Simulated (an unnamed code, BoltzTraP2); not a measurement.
# NaTlCl2 (invented, CuAu-ordered zincblende type): band edges, effective masses and transport, part 2 of 3

Aim: where do the bands of NaTlCl2 (invented, CuAu-ordered zincblende type) have their extrema, how heavy are electrons and holes, and what Seebeck coefficient follows?

unnamed code; DFT LDA, scalar-relativistic, plane waves, PAW.

So far, gap on the ground-state mesh (eV): step 2 (a first look on a coarse mesh) 2.34; step 3 (rough relaxation) 2.93; step 4 (relaxation) 2.92; step 5 (tight relaxation) 3.02. The relaxed cell has a = 4.437, c = 6.749 Å (conventional setting).

## (6) Band mesh and path

A mesh of 14×14×10 points at fixed density shows where the extrema lie and feeds the interpolation.

File input.yaml:

```yaml
crystal:
  lattice:
    - [4.4367331918, 0.0, 0.0]
    - [0.0, 4.4367331918, 0.0]
    - [0.0, 0.0, 6.7488301537]
  atoms:
    - { symbol: Na, position: [0.0, 0.0, 0.0] }
    - { symbol: Tl, position: [0.5, 0.5, 0.5] }
    - { symbol: Cl, position: [0.0, 0.5, 0.2089353887] }
    - { symbol: Cl, position: [0.5, 0.0, 0.7910646113] }
kpoints:
  mp_grid: { grid: [6, 6, 4] }
  band_path:
    path:
      - [[0.0, 0.0, 0.0], [0.0, 0.5, 0.0], [0.5, 0.5, 0.0], [0.0, 0.0, 0.0], [0.0, 0.0, 0.5], [0.0, 0.5, 0.5], [0.5, 0.5, 0.5], [0.0, 0.0, 0.5]]
      - [[0.0, 0.5, 0.0], [0.0, 0.5, 0.5]]
      - [[0.5, 0.5, 0.0], [0.5, 0.5, 0.5]]
    npoints: 8
hamiltonian:
  xc: lda
scf:
  occupations: { method: gaussian, width: 0.01 }
  n_extra_bands: 10
output:
  eigenvalues: true
  boltztrap: { nscf_kmesh: [14, 14, 10] }
checkpoint:
  read: start.run
  write: ck
  compress: false
  write_wavefunctions: false
  write_every: 100000
```

Run with:

```console
dft run input.yaml --threads 2 --pin off --max-ram 5120MiB --backend cpu --events-out ev --progress --plain --runs-dir out
```

Numbers of over 12 decimals in the logs are rounded to 6 here.

Log:

```text
[...]
Crystal: 4 atoms, lattice volume = 132.848 Å³
Basis set: ecut = 420 eV, 2607 PW (Γ)
Bands: 28, of which v1, the nominal top of the filled ones, is band 18 counted from 1 (17 counted from 0)
Symmetry: 8 space group operations
[...]
k-points: 30 of 144 (time reversal used)
[...]
SCF iter   2: F=-14706.121095 eV  HF=-14706.121095 eV  |F-HF|=4.20e-10  |Δ(HF+E_count)|=   1.18e-7  Δρ=7.01e-7  dr2=3.06e-10  ethr=1.52e-12  ⟨swp⟩=6.0  Hψ=3184  notcnv=0
SCF 1 converged in 2 iterations: F = -14706.121095 eV  dr2 = 3.06e-10
[...]
NSCF: frozen V_eff on 75 k-points
[...]
SCF converged after 2 iterations
Free energy (F): -14706.121095 eV
[...]
Internal energy: -14706.121095 eV  (E = F + TS)
E sigma→0 (E₀):  -14706.121095 eV
Fermi energy:    2.981266 eV
[...]
--- Band table (eV; the first three rows and the last of 30) ---
  k-point 0: bands = [... 14 lower, -0.3579, -0.0893, -0.0893, 0.3321, 5.1918, 6.4209, 7.0717, 7.0717, ... 6 higher]
  k-point 1: bands = [... 14 lower, -0.4911, -0.1572, -0.1572, 0.7524, 4.8307, 6.7724, 7.1000, 7.1000, ... 6 higher]
  k-point 2: bands = [... 14 lower, -0.3774, -0.2785, -0.2785, 1.0876, 4.4898, 7.1290, 7.1290, 7.2260, ... 6 higher]
  k-point 29: bands = [... 14 lower, -0.7373, -0.7373, -0.6093, 1.4728, 5.2937, 5.2937, 7.8977, 8.1553, ... 6 higher]
```

It took 38 s on 2 threads of Arm Neoverse V1, shared host; peak memory 0.6 GiB.

Electronic bands along the path, in eV, zero at the Fermi level of the run; v1 is the highest filled band, c1 the lowest empty one:

| point | v4 | v3 | v2 | v1 | c1 | c2 | c3 | c4 |
| --- | --- | --- | --- | --- | --- | --- | --- | --- |
| Γ | -3.34 | -3.07 | -3.07 | -2.65 | 2.21 | 3.44 | 4.09 | 4.09 |
| halfway | -3.44 | -3.44 | -3.10 | -2.02 | 2.22 | 2.97 | 4.25 | 4.64 |
| X | -3.78 | -3.27 | -3.21 | -1.73 | 1.81 | 3.33 | 4.42 | 5.18 |
| halfway | -3.72 | -3.52 | -3.45 | -1.75 | 1.78 | 2.58 | 4.20 | 5.46 |
| M | -3.66 | -3.66 | -3.52 | -1.93 | 1.72 | 1.72 | 4.98 | 5.02 |
| halfway | -3.74 | -3.43 | -3.34 | -1.82 | 2.23 | 2.61 | 3.98 | 5.43 |
| Γ | -3.34 | -3.07 | -3.07 | -2.65 | 2.21 | 3.44 | 4.09 | 4.09 |
| halfway | -3.47 | -3.14 | -3.14 | -2.23 | 1.85 | 3.79 | 4.12 | 4.12 |
| Z | -3.36 | -3.26 | -3.26 | -1.89 | 1.51 | 4.15 | 4.15 | 4.25 |
| halfway | -3.41 | -3.31 | -3.23 | -1.99 | 2.33 | 2.60 | 4.17 | 5.22 |
| R | -3.35 | -3.27 | -3.20 | -2.25 | 1.80 | 3.52 | 4.19 | 4.88 |
| halfway | -3.59 | -3.47 | -3.37 | -1.77 | 2.08 | 2.89 | 4.37 | 4.88 |
| A | -3.72 | -3.72 | -3.59 | -1.51 | 2.31 | 2.31 | 4.92 | 5.17 |
| halfway | -3.64 | -3.44 | -3.23 | -1.82 | 2.72 | 2.76 | 3.24 | 5.62 |
| Z | -3.36 | -3.26 | -3.26 | -1.89 | 1.51 | 4.15 | 4.15 | 4.25 |
| jump to X | -3.78 | -3.27 | -3.21 | -1.73 | 1.81 | 3.33 | 4.42 | 5.18 |
| halfway | -3.50 | -3.27 | -3.20 | -1.96 | 1.81 | 3.43 | 4.30 | 4.99 |
| R | -3.35 | -3.27 | -3.20 | -2.25 | 1.80 | 3.52 | 4.19 | 4.88 |
| jump to M | -3.66 | -3.66 | -3.52 | -1.93 | 1.72 | 1.72 | 4.98 | 5.02 |
| halfway | -3.69 | -3.69 | -3.55 | -1.70 | 1.98 | 1.98 | 4.95 | 5.09 |
| A | -3.72 | -3.72 | -3.59 | -1.51 | 2.31 | 2.31 | 4.92 | 5.17 |

The path shows an indirect gap of 3.02 eV (valence top at A, conduction bottom at Z). The least direct gap is 3.40 eV.

## (7) Locating the extrema

An extremum need not lie on a mesh point. Small steps around each candidate give slope and curvature, and a Newton step moves towards the true extremum.

input.yaml, the sections that differ from step 6:

```yaml
kpoints:
  mp_grid: { grid: [6, 6, 4] }
output:
  eigenvalues: true
  eigenstates:
    kpoints:
      - [0.142857143, -0.5, 0.0]
      - [0.17572753, -0.5, 0.0]
      - [0.142857143, -0.467129613, 0.0]
      - [0.142857143, -0.5, 0.05]
      - [0.166100016, -0.476757126, 0.0]
      - [0.166100016, -0.523242874, 0.0]
      - [0.166100016, -0.5, 0.035355339]
      - [0.166100016, -0.5, -0.035355339]
      - [0.142857143, -0.476757126, 0.035355339]
      - [0.142857143, -0.476757126, -0.035355339]
      - [0.109986756, -0.5, 0.0]
      - [0.142857143, -0.532870387, 0.0]
      - [0.142857143, -0.5, -0.05]
      - [0.119614269, -0.523242874, 0.0]
      - [0.119614269, -0.476757126, 0.0]
      - [0.119614269, -0.5, -0.035355339]
      - [0.119614269, -0.5, 0.035355339]
      - [0.142857143, -0.523242874, -0.035355339]
      - [0.142857143, -0.523242874, 0.035355339]
# crystal, hamiltonian, scf, checkpoint: as in step 6
```

Log:

```text
[...]
Crystal: 4 atoms, lattice volume = 132.848 Å³
Basis set: ecut = 420 eV, 2607 PW (Γ)
Bands: 28, of which v1, the nominal top of the filled ones, is band 18 counted from 1 (17 counted from 0)
Symmetry: 8 space group operations
[...]
k-points: 30 of 144 (time reversal used)
[...]
SCF iter   2: F=-14706.121095 eV  HF=-14706.121095 eV  |F-HF|=4.20e-10  |Δ(HF+E_count)|=   1.18e-7  Δρ=7.01e-7  dr2=3.06e-10  ethr=1.52e-12  ⟨swp⟩=6.0  Hψ=3184  notcnv=0
SCF 1 converged in 2 iterations: F = -14706.121095 eV  dr2 = 3.06e-10
[...]
SCF converged after 2 iterations
Free energy (F): -14706.121095 eV
[...]
Internal energy: -14706.121095 eV  (E = F + TS)
E sigma→0 (E₀):  -14706.121095 eV
Fermi energy:    2.981266 eV
[...]
--- Band table (eV; the first three rows and the last of 30) ---
  k-point 0: bands = [... 14 lower, -0.3579, -0.0893, -0.0893, 0.3321, 5.1918, 6.4209, 7.0717, 7.0717, ... 6 higher]
  k-point 1: bands = [... 14 lower, -0.4911, -0.1572, -0.1572, 0.7524, 4.8307, 6.7724, 7.1000, 7.1000, ... 6 higher]
  k-point 2: bands = [... 14 lower, -0.3774, -0.2785, -0.2785, 1.0876, 4.4898, 7.1290, 7.1290, 7.2260, ... 6 higher]
  k-point 29: bands = [... 14 lower, -0.7373, -0.7373, -0.6093, 1.4728, 5.2937, 5.2937, 7.8977, 8.1553, ... 6 higher]
```

Wall time 6.4 s (2 threads); peak memory 0.37 GiB; 12 s of CPU time.

## (8) Locating the extrema

input.yaml, the sections that differ from step 7:

```yaml
output:
  eigenvalues: true
  eigenstates:
    kpoints:
      - [0.132524578, -0.5, 0.0]
      - [0.143481373, -0.5, 0.0]
      - [0.132524578, -0.489043204, 0.0]
      - [0.132524578, -0.5, 0.016666667]
      - [0.140272202, -0.492252375, 0.0]
      - [0.140272202, -0.507747625, 0.0]
      - [0.140272202, -0.5, 0.011785113]
      - [0.140272202, -0.5, -0.011785113]
      - [0.132524578, -0.492252375, 0.011785113]
      - [0.132524578, -0.492252375, -0.011785113]
      - [0.121567782, -0.5, 0.0]
      - [0.132524578, -0.510956796, 0.0]
      - [0.132524578, -0.5, -0.016666667]
      - [0.124776953, -0.507747625, 0.0]
      - [0.124776953, -0.492252375, 0.0]
      - [0.124776953, -0.5, -0.011785113]
      - [0.124776953, -0.5, 0.011785113]
      - [0.132524578, -0.507747625, -0.011785113]
      - [0.132524578, -0.507747625, 0.011785113]
# crystal, kpoints, hamiltonian, scf, checkpoint: as in step 7
```

Log:

```text
[...]
Crystal: 4 atoms, lattice volume = 132.848 Å³
Basis set: ecut = 420 eV, 2607 PW (Γ)
Bands: 28, of which v1, the nominal top of the filled ones, is band 18 counted from 1 (17 counted from 0)
Symmetry: 8 space group operations
[...]
k-points: 30 of 144 (time reversal used)
[...]
--- Band table (eV; the first three rows and the last of 30) ---
  k-point 0: bands = [... 14 lower, -0.3579, -0.0893, -0.0893, 0.3321, 5.1918, 6.4209, 7.0717, 7.0717, ... 6 higher]
  k-point 1: bands = [... 14 lower, -0.4911, -0.1572, -0.1572, 0.7524, 4.8307, 6.7724, 7.1000, 7.1000, ... 6 higher]
  k-point 2: bands = [... 14 lower, -0.3774, -0.2785, -0.2785, 1.0876, 4.4898, 7.1290, 7.1290, 7.2260, ... 6 higher]
  k-point 29: bands = [... 14 lower, -0.7373, -0.7373, -0.6093, 1.4728, 5.2937, 5.2937, 7.8977, 8.1553, ... 6 higher]
[key lines of the parts left out:]
SCF converged after 2 iterations
Free energy (F): -14706.121095 eV
Fermi energy:    2.981266 eV
```

Elapsed: 7 s, on 2 threads; peak memory 0.37 GiB.

## (9) Curvature at the band edges

The curvature is taken from levels at small steps around each extremum, in 13 directions and at two step lengths.

input.yaml, the sections that differ from step 8:

```yaml
output:
  eigenvalues: true
  eigenstates:
    kpoints:
      - [0.0, 0.0, -0.5]
      - [0.005649024, 0.0, -0.5]
      - [0.0, 0.005649024, -0.5]
      - [0.0, 0.0, -0.491407123]
      - [0.003994463, 0.003994463, -0.5]
      - [0.003994463, -0.003994463, -0.5]
      - [0.003994463, 0.0, -0.493923918]
      - [0.003994463, 0.0, -0.506076082]
      [... 257 more points cut here ...]
# crystal, kpoints, hamiltonian, scf, checkpoint: as in step 8
```

Log:

```text
[...]
Crystal: 4 atoms, lattice volume = 132.848 Å³
Basis set: ecut = 420 eV, 2607 PW (Γ)
Bands: 28, of which v1, the nominal top of the filled ones, is band 18 counted from 1 (17 counted from 0)
Symmetry: 8 space group operations
[...]
k-points: 30 of 144 (time reversal used)
[...]
SCF iter   2: F=-14706.121095 eV  HF=-14706.121095 eV  |F-HF|=4.20e-10  |Δ(HF+E_count)|=   1.18e-7  Δρ=7.01e-7  dr2=3.06e-10  ethr=1.52e-12  ⟨swp⟩=6.0  Hψ=3184  notcnv=0
SCF 1 converged in 2 iterations: F = -14706.121095 eV  dr2 = 3.06e-10
[...]
SCF converged after 2 iterations
Free energy (F): -14706.121095 eV
[...]
Internal energy: -14706.121095 eV  (E = F + TS)
E sigma→0 (E₀):  -14706.121095 eV
Fermi energy:    2.981266 eV
[...]
--- Band table (eV; the first three rows and the last of 30) ---
  k-point 0: bands = [... 14 lower, -0.3579, -0.0893, -0.0893, 0.3321, 5.1918, 6.4209, 7.0717, 7.0717, ... 6 higher]
  k-point 1: bands = [... 14 lower, -0.4911, -0.1572, -0.1572, 0.7524, 4.8307, 6.7724, 7.1000, 7.1000, ... 6 higher]
  k-point 2: bands = [... 14 lower, -0.3774, -0.2785, -0.2785, 1.0876, 4.4898, 7.1290, 7.1290, 7.2260, ... 6 higher]
  k-point 29: bands = [... 14 lower, -0.7373, -0.7373, -0.6093, 1.4728, 5.2937, 5.2937, 7.8977, 8.1553, ... 6 higher]
```

Run time: 40 s. Hardware: 2 threads; peak memory 0.67 GiB; 79 s of CPU time.

Numbers from this step:

* gap: 3.017 eV
* least direct gap at the extrema: 3.402 eV

Principal masses from central differences at 0.008 and 0.03 1/Å; none where several bands meet, where no mass tensor could be fitted or where the gap at the point is too small for a parabola. Band extrema:

| band | point | k1 | k2 | k3 | valleys in the zone | degeneracy | E - E_VBM (eV) | direct gap there (eV) | m1 (m_e) | m2 (m_e) | m3 (m_e) | DOS mass of one valley (m_e) | conductivity mass (m_e) | non-parabolicity (1/eV) |
| --- | --- | --- | --- | --- | --- | --- | --- | --- | --- | --- | --- | --- | --- | --- |
| conduction | Z | 0 | 0 | -0.5 | 1 | 1 | 3.017 | 3.402 | 0.453 | 0.453 | 0.486 | 0.464 | 0.463 | - |
| conduction | M | -0.5 | -0.5 | 0 | 1 | 2 | 3.226 | 3.642 | - | - | - | - | - | - |
| conduction | R | 0 | -0.5 | -0.5 | 2 | 1 | 3.312 | 4.057 | 0.675 | 1.28 | 47.3 | 3.44 | 1.31 | - |
| valence | A | -0.5 | -0.5 | -0.5 | 1 | 1 | 0 | 3.821 | 0.908 | 1.89 | 1.89 | 1.48 | 1.39 | - |
| valence | (0.13,-0.5,0) | 0.1305 | -0.5 | 0 | 4 | 1 | -0.2103 | 3.522 | 1.11 | 2.35 | 4.15 | 2.21 | 1.92 | - |

Cartesian directions of the cell. Directional masses, by row:

| band | point | branch from the edge | offset from the edge (eV) | m along 100 (m_e) | m along 010 (m_e) | m along 001 (m_e) | m along 110 (m_e) | m along 101 (m_e) | m along 011 (m_e) | m along 111 (m_e) |
| --- | --- | --- | --- | --- | --- | --- | --- | --- | --- | --- |
| conduction | Z | 1 | 0 | 0.453 | 0.453 | 0.486 | 0.453 | 0.469 | 0.469 | 0.463 |
| conduction | M | 1 | 0 | 4.7 | 4.7 | 0.695 | 1.58 | 1.21 | 1.21 | 1.11 |
| conduction | M | 2 | 0 | 0.536 | 0.536 | 0.695 | 0.694 | 0.604 | 0.604 | 0.695 |
| conduction | R | 1 | 0 | 1.28 | 0.675 | 44.3 | 0.883 | 2.5 | 1.33 | 1.31 |
| valence | A | 1 | 0 | 1.89 | 1.89 | 0.907 | 1.89 | 1.23 | 1.23 | 1.39 |
| valence | (0.13,-0.5,0) | 1 | 0 | 4.15 | 2.35 | 1.11 | 3 | 1.75 | 1.51 | 1.92 |

The refined gap is 3.017 eV, within a few meV of the value on the ground-state mesh. Spin–orbit coupling is left out, and with these heavy atoms it can move the edges and change the masses.

(Continued in part 3 of 3.)

[Launcher and loader lines and one remark on files are left out of these logs.]

[Logs are printed without paths, hosts, clocks, repeated set-up lines and the standing remarks that a program may print on its own settings, such as how far it seeks lower states.]

[Hosts, paths, dates, database ids (printed as entryN), source tags and the programs' standing remarks are cut or masked in the printed files.]
